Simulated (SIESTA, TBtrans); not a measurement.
# Transport through 5 atomic layers of ZnS(001), S-terminated, between Pd(100) leads (relaxed at zero bias, lead layers held), part 3 of 3

Aim: how much does the transmission of 5 atomic layers of ZnS(001), S-terminated, between Pd(100) leads (relaxed at zero bias, lead layers held) hang on the level of theory, and what does each level cost? The current runs along the third cell vector; the first and last atoms are layers of the leads.

SIESTA 5.4.2 and TBtrans 5.4.2; PBE, numerical atomic orbitals (DZP), PseudoDojo norm-conserving files converted to PSML; other levels are named step by step (the session's first sound run).

So far. Step 3 (The electrode): SIESTA lists orbital radii in bohr. The longest on the lead's atoms, 7.50 bohr, is 3.97 Å, so two such orbitals overlap up to 7.94 Å; the nearest atoms of layers two apart are 10.05 Å apart. The projectors of the pseudopotentials let the Hamiltonian reach a little farther than the overlap. Step 4 (The junction at zero bias, case PBE, DZP, periodic): This run is periodic; the leads' self-energies come in only at the next step.

In doubt: a PseudoDojo file used here is known to give poor structures and forces (steps 5, 6, 7), which bears on pressures, cells, forces and phonons.

## Step 5: Transmission at zero bias, case PBE, DZP, periodic

This step: PBE, numerical atomic orbitals (DZP), PseudoDojo norm-conserving files converted to PSML; Hamiltonian of the periodic cell between leads' self-energies (TBtrans 5.4.2).

T(E) comes from the Green function of the saved Hamiltonian with both leads attached, energy by energy.

Input file TBT.fdf:

```
TS.Voltage 0 eV
TBT.HS DEV.TSHS
%block TBT.k
  14 0 0 0.0
  0 14 0 0.0
  0 0 1 0.0
%endblock TBT.k
%block TBT.Contour.line
  from -1.02 eV to 1.02 eV
  delta 0.04 eV
  method mid-rule
%endblock TBT.Contour.line
TBT.T.Bulk true
TBT.DOS.Gf true
TBT.T.Eig 0
TBT.Elecs.Eta 0.0001 eV
%include DEV.fdf
```

Started as:

```
$ OMP_NUM_THREADS=1 mpirun -n 4 tbtrans TBT.fdf > periodic.tbt0.out
```

What it wrote:

```text
[set-up: chosen lines alone; mixer, timer, moment and ruler lines and repeats of a warning are left out throughout]
                           *  WELCOME TO TBtrans  *
reinit: Reading from file TBT.fdf
reinit: System Label: DEV
tbt: Number of transport k-points = 100
tbt: Electronic temperature (reference)             =  300.0000 K
tbt: No applied bias
tbt:           >> Electrodes <<
tbt: >> Left
tbt:   Chemical shift                               =    0.000000 eV
tbt:   Electronic temperature                       =  300.000000 K
tbt:   Electrode self-energy imaginary Eta          =  0.1000E-03 eV
tbt: >> Right
tbt:   Chemical shift                               =    0.000000 eV
tbt:   Electronic temperature                       =  300.000000 K
tbt:   Electrode self-energy imaginary Eta          =  0.1000E-03 eV
ts:              >> TBtrans contour <<
 Left principal cell is perfect!
 Right principal cell is perfect!
Region (15): [A]-device
  [ 9 -- 23 ]
  [ 1 -- 8 ]
  [ 9 -- 14 ]
  [ 24 -- 31 ]
  [ 17 -- 23 ]
Region (3): [TRI] device region
tbt: [memory] sum of electrode and sparse: 12.899 MB
tbt: Estimated file size of DEV.TBT.nc: 11.177 MB
[...]
Currents (ensure entire Fermi function window):
Left -> Right, V [V] / I [A]:  0.00000     V /  0.00000     A
Left -> Right, V [V] / P [W]:  0.00000     V /  0.00000     W
```

It took 14 min on 4 MPI ranks of Intel Xeon Platinum 8259CL at 2.50GHz (Skylake/Cascade Lake), shared host; peak memory 0.25 GiB.

Numbers from this step:

* transmission at the Fermi level: 0.2672
* open channels of the lead: 3.163
* conductance: 0.2654 G₀
* conductance per area: 1.32e14 S/m²

One spin. The transmission by energy, zero at the Fermi level:

```
energy (eV)  transmission
     -1.000        0.0768
     -0.920        0.0753
     -0.800        0.0717
     -0.720        0.0760
     -0.600        0.0815
     -0.520        0.0914
     -0.440         0.102
     -0.320         0.174
     -0.240         0.231
     -0.160         0.268
     -0.080         0.294
     -0.040         0.294
      0.000         0.267
      0.040         0.254
      0.160         0.176
      0.240         0.129
      0.320         0.102
      0.440        0.0981
      0.520        0.0677
      0.600        0.0558
      0.720        0.0509
      0.800        0.0516
      0.920        0.0512
      1.000        0.0536
```

At the mean Fermi level; k in fractions of b1, b2. Transmission by k, the first 40 of 100 rows:

```
      k1       k2    weight         t
 -0.4286        0    0.0102   0.04156
 -0.3571        0    0.0102   0.04002
 -0.2857        0    0.0102     0.039
 -0.2143        0    0.0102     0.956
 -0.1429        0    0.0102    0.6163
-0.07143        0    0.0102    0.5494
       0        0  0.005102    0.5831
     0.5        0  0.005102   0.04069
 -0.4286  0.07143    0.0102   0.08102
 -0.3571  0.07143    0.0102   0.06457
 -0.2857  0.07143    0.0102    0.1762
 -0.2143  0.07143    0.0102    0.6364
 -0.1429  0.07143    0.0102    0.4184
-0.07143  0.07143    0.0102    0.7976
       0  0.07143    0.0102    0.5357
 0.07143  0.07143    0.0102    0.7976
  0.1429  0.07143    0.0102    0.4184
  0.2143  0.07143    0.0102    0.6364
  0.2857  0.07143    0.0102    0.1762
  0.3571  0.07143    0.0102   0.06457
  0.4286  0.07143    0.0102   0.08102
     0.5  0.07143    0.0102   0.08282
 -0.4286   0.1429    0.0102   0.04423
 -0.3571   0.1429    0.0102   0.03701
 -0.2857   0.1429    0.0102    0.2261
 -0.2143   0.1429    0.0102    0.6265
 -0.1429   0.1429    0.0102     0.986
-0.07143   0.1429    0.0102    0.5915
       0   0.1429    0.0102    0.5866
 0.07143   0.1429    0.0102    0.5915
  0.1429   0.1429    0.0102     0.986
  0.2143   0.1429    0.0102    0.6265
  0.2857   0.1429    0.0102    0.2261
  0.3571   0.1429    0.0102   0.03701
  0.4286   0.1429    0.0102   0.04423
     0.5   0.1429    0.0102   0.02804
 -0.4286   0.2143    0.0102     0.279
 -0.3571   0.2143    0.0102  0.004216
 -0.2857   0.2143    0.0102    0.3046
 -0.2143   0.2143    0.0102    0.6118
```

Mulliken DOS an atom, one spin over height of the atomic layer and energy from the Fermi level.

Ten even steps from '0' (0.0 states/eV) to '9' (12.9 states/eV), each cell a mean:
```
5000000000
9000000000
8000000000
7000000000
2000000000
3000000000
2000000000
2000000000
3000000000
9000000000
6000000000
4000000001
5000000011
7000000011
6000000000
3000000000
7000000000
3000000000
2000000000
2000000000
5000000000
4000000000
```
Columns: height of the atomic layer (Å) from 8.86 to 23.3 (not evenly spaced); rows upwards: energy from the Fermi level (eV) from -1 to 1.

One spin. Table of open channels of the lead by energy, zero at the Fermi level:

energy (eV), open channels of the lead and a bar from the least value:
```
   -1.000       4.45 ###########################
   -0.960       4.53 ############################
   -0.880       4.36 ##########################
   -0.840       4.28 ##########################
   -0.800       4.30 ##########################
   -0.720       4.36 ##########################
   -0.680       4.30 ##########################
   -0.640       4.51 ############################
   -0.560       4.42 ###########################
   -0.520       4.45 ###########################
   -0.440       4.55 ############################
   -0.400       4.77 ##############################
   -0.360       4.65 #############################
   -0.280       4.79 ##############################
   -0.240       4.61 ############################
   -0.200       4.65 #############################
   -0.120       4.61 ############################
   -0.080       4.26 ##########################
   -0.040       3.65 #####################
    0.000       3.16 ################
    0.040       2.69 #############
    0.080       2.27 #########
    0.120       1.98 #######
    0.200       1.68 ####
    0.240       1.47 ##
    0.280       1.19 
    0.360       1.19 
    0.400       1.23 
    0.440       1.31 #
    0.520       1.31 #
    0.560       1.29 #
    0.640       1.33 #
    0.680       1.33 #
    0.720       1.33 #
    0.800       1.33 #
    0.840       1.41 ##
    0.880       1.45 ##
    0.960       1.45 ##
    1.000       1.45 ##
```

One spin; device region. Density of states, device against energy, zero at the Fermi level; read off at these points:

```
energy (eV)  density of states, device (states/eV)
     -1.000                                   14.5
     -0.920                                   22.6
     -0.800                                   14.8
     -0.720                                   14.8
     -0.600                                   18.5
     -0.520                                   38.4
     -0.440                                   15.4
     -0.320                                   30.2
     -0.240                                   30.8
     -0.200                                   31.7
     -0.160                                   24.4
     -0.040                                   19.5
      0.000                                   20.2
      0.040                                   27.1
      0.160                                   45.1
      0.240                                   9.85
      0.320                                   7.67
      0.440                                   9.15
      0.520                                   7.06
      0.600                                   6.48
      0.720                                   31.5
      0.800                                   22.7
      0.920                                   41.0
      1.000                                   8.96
```

The conductance is 0.265 G0. The layers next to the electrodes carry up to 25 times the density of states of their neighbours, as a mean over the energy window, which a clean join to the bulk electrodes would not give, so these densities of states aren't the junction's own. In two junctions of this kind that were run again with their own Hamiltonian in the electrode layers, the excess vanished and the conductance moved by 4 and 5 % (one of them with a smaller broadening too); single k-points can move more. By hand: With G0 = 2e²/h = 77.48 µS, G = 0.265 × 77.48 µS = 20.6 µS, a resistance of 48.6 kΩ a cell. Per area that is a resistance of 0.00755 Ω µm², or 6.92 fΩ m² once the contact resistance of the lead's 3.189 channels (thermal mean) is taken off.

## Step 6: The junction at zero bias, case basis SZP

This step: PBE, numerical atomic orbitals (SZP), PseudoDojo norm-conserving files converted to PSML; periodic run of the junction (SIESTA 5.4.2).

Changed here: basis SZP. A smaller basis is cheaper as a rule and a larger one more complete; the conductance shows what that is worth. The electrode was run again at this level first.

Input file DEV.fdf:

```
SystemLabel DEV
NumberOfAtoms 31
NumberOfSpecies 3
%block ChemicalSpeciesLabel
  1 46 Pd
  2 16 S
  3 30 Zn
%endblock ChemicalSpeciesLabel
LatticeConstant 1.0 Ang
%block LatticeVectors
  3.940000 0.000000 0.000000
  0.000000 3.940000 0.000000
  0.000000 0.000000 32.123127
%endblock LatticeVectors
AtomicCoordinatesFormat Ang
%block AtomicCoordinatesAndAtomicSpecies
  0.000000 0.000000 0.985000 1
  1.970000 1.970000 0.985000 1
  1.970000 0.000000 2.955000 1
  0.000000 1.970000 2.955000 1
  0.000000 0.000000 4.925000 1
  1.970000 1.970000 4.925000 1
  1.970000 0.000000 6.895000 1
  0.000000 1.970000 6.895000 1
  0.000000 0.000000 8.894078 1
  1.970000 1.970000 8.829412 1
  1.970000 -0.000000 10.803983 1
  0.000000 1.970000 10.936809 1
  0.000000 -0.000000 12.375540 2
  1.970000 -0.000000 13.753013 3
  1.970000 1.970000 15.076565 2
  0.000000 1.970000 16.399017 3
  0.000000 0.000000 17.777439 2
  1.970000 -0.000000 19.216724 1
  -0.000000 1.970000 19.348145 1
  -0.000000 0.000000 21.260179 1
  1.970000 1.970000 21.322296 1
  1.970000 -0.000000 23.263393 1
  -0.000000 1.970000 23.258671 1
  0.000000 0.000000 25.228127 1
  1.970000 1.970000 25.228127 1
  1.970000 0.000000 27.198127 1
  0.000000 1.970000 27.198127 1
  0.000000 0.000000 29.168127 1
  1.970000 1.970000 29.168127 1
  1.970000 0.000000 31.138127 1
  0.000000 1.970000 31.138127 1
%endblock AtomicCoordinatesAndAtomicSpecies
XC.Functional GGA
XC.Authors PBE
PAO.BasisSize SZP
PAO.EnergyShift 0.01 Ry
PAO.SplitNorm 0.15
Mesh.Cutoff 300 Ry
ElectronicTemperature 300 K
Spin non-polarized
MaxSCFIterations 200
SCF.MustConverge true
SCF.DM.Tolerance 0.0001
SCF.H.Tolerance 0.001 eV
SCF.Mixer.Method Pulay
SCF.Mixer.Weight 0.05
SCF.Mixer.History 10
WriteMullikenPop 1
%block kgrid.MonkhorstPack
  8 0 0 0.0
  0 8 0 0.0
  0 0 2 0.0
%endblock kgrid.MonkhorstPack
%block TS.Elecs
  Left
  Right
%endblock TS.Elecs
%block TS.Elec.Left
  HS ELEC.TSHS
  DM-init bulk
  chemical-potential Left
  semi-inf-direction -A3
  electrode-position 1
  bulk true
  Eta 0.0001 eV
  Out-of-core true
  tbt.Out-of-core false
%endblock TS.Elec.Left
%block TS.Elec.Right
  HS ELEC.TSHS
  DM-init bulk
  chemical-potential Right
  semi-inf-direction +A3
  electrode-position end -1
  bulk true
  Eta 0.0001 eV
  Out-of-core true
  tbt.Out-of-core false
%endblock TS.Elec.Right
%block TS.ChemPots
  Left
  Right
%endblock TS.ChemPots
%block TS.ChemPot.Left
  mu V/2
  contour.eq
    begin
      C-Left
      T-Left
    end
%endblock TS.ChemPot.Left
%block TS.Contour.C-Left
  part circle
  from -150.0 eV + V/2 to -10 kT + V/2
  points 40
  method g-legendre
%endblock TS.Contour.C-Left
%block TS.Contour.T-Left
  part tail
  from prev to inf
  points 10
  method g-fermi
%endblock TS.Contour.T-Left
%block TS.ChemPot.Right
  mu -V/2
  contour.eq
    begin
      C-Right
      T-Right
    end
%endblock TS.ChemPot.Right
%block TS.Contour.C-Right
  part circle
  from -150.0 eV - V/2 to -10 kT - V/2
  points 40
  method g-legendre
%endblock TS.Contour.C-Right
%block TS.Contour.T-Right
  part tail
  from prev to inf
  points 10
  method g-fermi
%endblock TS.Contour.T-Right
TS.Elecs.Neglect.Principal true
TS.Contours.Eq.Pole 2.5 eV
%block TS.Contours.nEq
  neq
%endblock TS.Contours.nEq
%block TS.Contour.nEq.neq
  part line
  from -|V|/2 - 5 kT to |V|/2 + 5 kT
  delta 0.02 eV
  method mid-rule
%endblock TS.Contour.nEq.neq
Diag.ParallelOverK true
SaveElectrostaticPotential true
DM.UseSaveDM true
SolutionMethod diagon
TS.HS.Save true
```

Started as:

```
$ OMP_NUM_THREADS=1 mpirun -n 4 siesta DEV.fdf > szp.scf0.out
```

What it wrote:

```text
[...]
initatomlists: Number of atoms, orbitals, and projectors:     31   391   558
siesta: k-grid: Number of k-points = 77
Attempting to read DM from file... Failed...
InitMesh: MESH = 48 x 48 x 360 = 829440
[...]
iscf     Eharris(eV)        E_KS(eV)     FreeEng(eV)     dDmax    Ef(eV) dHmax(eV)
[...]
scf:   38  -108096.811716  -108096.811723  -108096.955142  0.000043 -5.143098  0.002253
   scf:   39  -108096.811702  -108096.811713  -108096.955143  0.000050 -5.143163  0.001061
   scf:   40  -108096.811717  -108096.811715  -108096.955143  0.000009 -5.143158  0.001557
   scf:   41  -108096.811706  -108096.811710  -108096.955143  0.000016 -5.143173  0.000397
[...]
SCF Convergence by DM+H criterion
max |DM_out - DM_in|         :     0.0000161601
max |H_out - H_in|      (eV) :     0.0003974860
SCF cycle converged after 41 iterations
siesta:         Total = -108096.811710
siesta:         Fermi =      -5.143173
Job completed
```

Wall time 8.5 min (4 MPI ranks); peak memory 1.3 GiB.

Numbers from this step:

| Quantity | Value |
| --- | --- |
| free energy | -108096.9551 eV |
| Fermi energy | -5.143 eV |
| orbitals | 391 |
| lead step | 0.003032 eV |

Counted from each run's Fermi level, the end layer's on-site energies lie 0.0030 eV from those of the bulk electrode, a small step on average. The largest force on an atom between the electrode layers is 0.39 eV/Å.

## Step 7: Transmission at zero bias, case basis SZP

This step: PBE, numerical atomic orbitals (SZP), PseudoDojo norm-conserving files converted to PSML; Hamiltonian of the periodic cell between leads' self-energies (TBtrans 5.4.2).

TBT.fdf is that of step 5.

Started as:

```
$ OMP_NUM_THREADS=1 mpirun -n 4 tbtrans TBT.fdf > szp.tbt0.out
```

What it wrote:

```text
[set-up: chosen lines alone; mixer, timer, moment and ruler lines and repeats of a warning are left out throughout]
                           *  WELCOME TO TBtrans  *
reinit: Reading from file TBT.fdf
reinit: System Label: DEV
tbt: Number of transport k-points = 100
tbt: Electronic temperature (reference)             =  300.0000 K
tbt: No applied bias
tbt:           >> Electrodes <<
tbt: >> Left
tbt:   Chemical shift                               =    0.000000 eV
tbt:   Electronic temperature                       =  300.000000 K
[...]
tbt:   Electronic temperature                       =  300.000000 K
tbt:   Electrode self-energy imaginary Eta          =  0.1000E-03 eV
ts:              >> TBtrans contour <<
 Left principal cell is perfect!
 Right principal cell is perfect!
Region (15): [A]-device
  [ 9 -- 23 ]
  [ 1 -- 8 ]
  [ 9 -- 14 ]
  [ 24 -- 31 ]
  [ 17 -- 23 ]
Region (3): [TRI] device region
tbt: [memory] sum of electrode and sparse: 7.786 MB
tbt: Estimated file size of DEV.TBT.nc: 7.674 MB
[...]
Currents (ensure entire Fermi function window):
Left -> Right, V [V] / I [A]:  0.00000     V /  0.00000     A
Left -> Right, V [V] / P [W]:  0.00000     V /  0.00000     W
```

Wall time 5 min (4 MPI ranks); peak memory 0.22 GiB.

Numbers from this step:

* transmission at the Fermi level: 0.2331
* open channels of the lead: 3.078
* conductance: 0.2195 G₀
* conductance per area: 1.10e14 S/m²

One spin. Table of transmission by energy, zero at the Fermi level:

energy (eV), transmission and a bar:
```
   -1.000      0.059 #####
   -0.920      0.058 #####
   -0.800      0.057 #####
   -0.720      0.052 #####
   -0.600      0.060 ######
   -0.520      0.079 ########
   -0.440      0.070 #######
   -0.320      0.122 ##############
   -0.240      0.181 #####################
   -0.160      0.229 ###########################
   -0.040      0.249 ##############################
    0.000      0.233 ############################
    0.040      0.198 #######################
    0.160      0.129 ##############
    0.240      0.101 ###########
    0.320      0.076 ########
    0.440      0.057 #####
    0.520      0.033 ##
    0.600      0.025 #
    0.720      0.019 
    0.800      0.018 
    0.920      0.017 
    1.000      0.017
```

The conductance is 0.220 G0, 17 % under that of the case PBE, DZP, periodic. Per area that is a resistance of 0.00913 Ω µm², or 8.47 fΩ m² once the contact resistance of the lead's 3.059 channels (thermal mean) is taken off.

## Step 8: The ladder of levels

This step: transmission of one junction over levels of basis, functional and code, with cost (SIESTA post-processed).

The levels are set side by side. They share one geometry, unless a row names other leads, so they differ by the settings that each row names.

Times from shared hosts. Ladder, by row:

```
             level  program  T at E_F, sum over listed spins  conductance (G0)  r.m.s. of T(E) from the first row  core-minutes, all zero-bias steps
PBE, DZP, periodic  TBtrans                           0.2672            0.2654                                  0                              142.2
         basis SZP  TBtrans                           0.2331            0.2195                            0.03546                              56.42
```

1e-10 stands for smaller values and for energies where a level's lead has no channel. The transmission by energy, zero at the Fermi level:

```
energy (eV)  PBE, DZP, periodic  basis SZP
     -1.000              0.0768     0.0585
     -0.920              0.0753     0.0576
     -0.800              0.0717     0.0568
     -0.720              0.0760     0.0521
     -0.600              0.0815     0.0602
     -0.520              0.0914     0.0790
     -0.440               0.102     0.0705
     -0.320               0.174      0.122
     -0.240               0.231      0.181
     -0.160               0.268      0.229
     -0.080               0.294      0.229
     -0.040               0.294      0.249
      0.000               0.267      0.233
      0.040               0.254      0.198
      0.160               0.176      0.129
      0.240               0.129      0.101
      0.320               0.102     0.0762
      0.440              0.0981     0.0567
      0.520              0.0677     0.0327
      0.600              0.0558     0.0247
      0.720              0.0509     0.0194
      0.800              0.0516     0.0180
      0.920              0.0512     0.0175
      1.000              0.0536     0.0173
```

## Step 9: Outcome

```yaml
conductance_pbe_dzp_periodic: 0.265 G₀
conductance_basis_szp: 0.220 G₀
largest_force_component_left_on_a_free_atom_in_the_relaxation_shown_at_its_settings: 0.0810 eV/Å
```

What this shows: The conductance is 0.265 G0 by PBE, DZP, periodic and spans 0.220 (basis SZP) to 0.265 G0 (PBE, DZP, periodic) over the 2 levels of the ladder counted here; side tests aren't counted. So the choice matters moderately. In the case PBE, DZP, periodic the junction passes 8.3 % of what the lead's channels allow. Among rungs that give a conductance the cost spans 56 to 142 core-minutes on shared hosts, where costs within about 30 % count as alike and the number of cycles enters too; no other level comes within 10 % of the conductance by PBE, DZP, periodic. In the case basis SZP T(E) doesn't run one way near the Fermi level; it lies from 0.15 to 0.25 within 0.08 eV. The transverse mesh and the energy step were not refined, so the conductance is not shown to be converged. The join to the bulk electrodes is poor in 1 of the transmission runs shown, as the density of states beside them shows, so differences of a few per cent between cases aren't significant. The barrier is strained to the lead's lattice, with one termination and registry; semilocal functionals give it too small a gap. Of the session's 8 records, 1 is not shown: repeated electrode runs and relaxations, cycles of the same form as earlier ones, some side tests of settings, or summaries that rest on unsound runs.

[Logs are printed without paths, hosts, clocks, repeated set-up lines and the standing remarks that a program may print on its own settings, such as how far it seeks lower states.]

[Hosts, paths, dates, database ids (printed as entryN), source tags and the programs' standing remarks are cut or masked in the printed files.]

[The hand estimate by Mott's formula is printed only where it lies within 25 % of the full integral.]
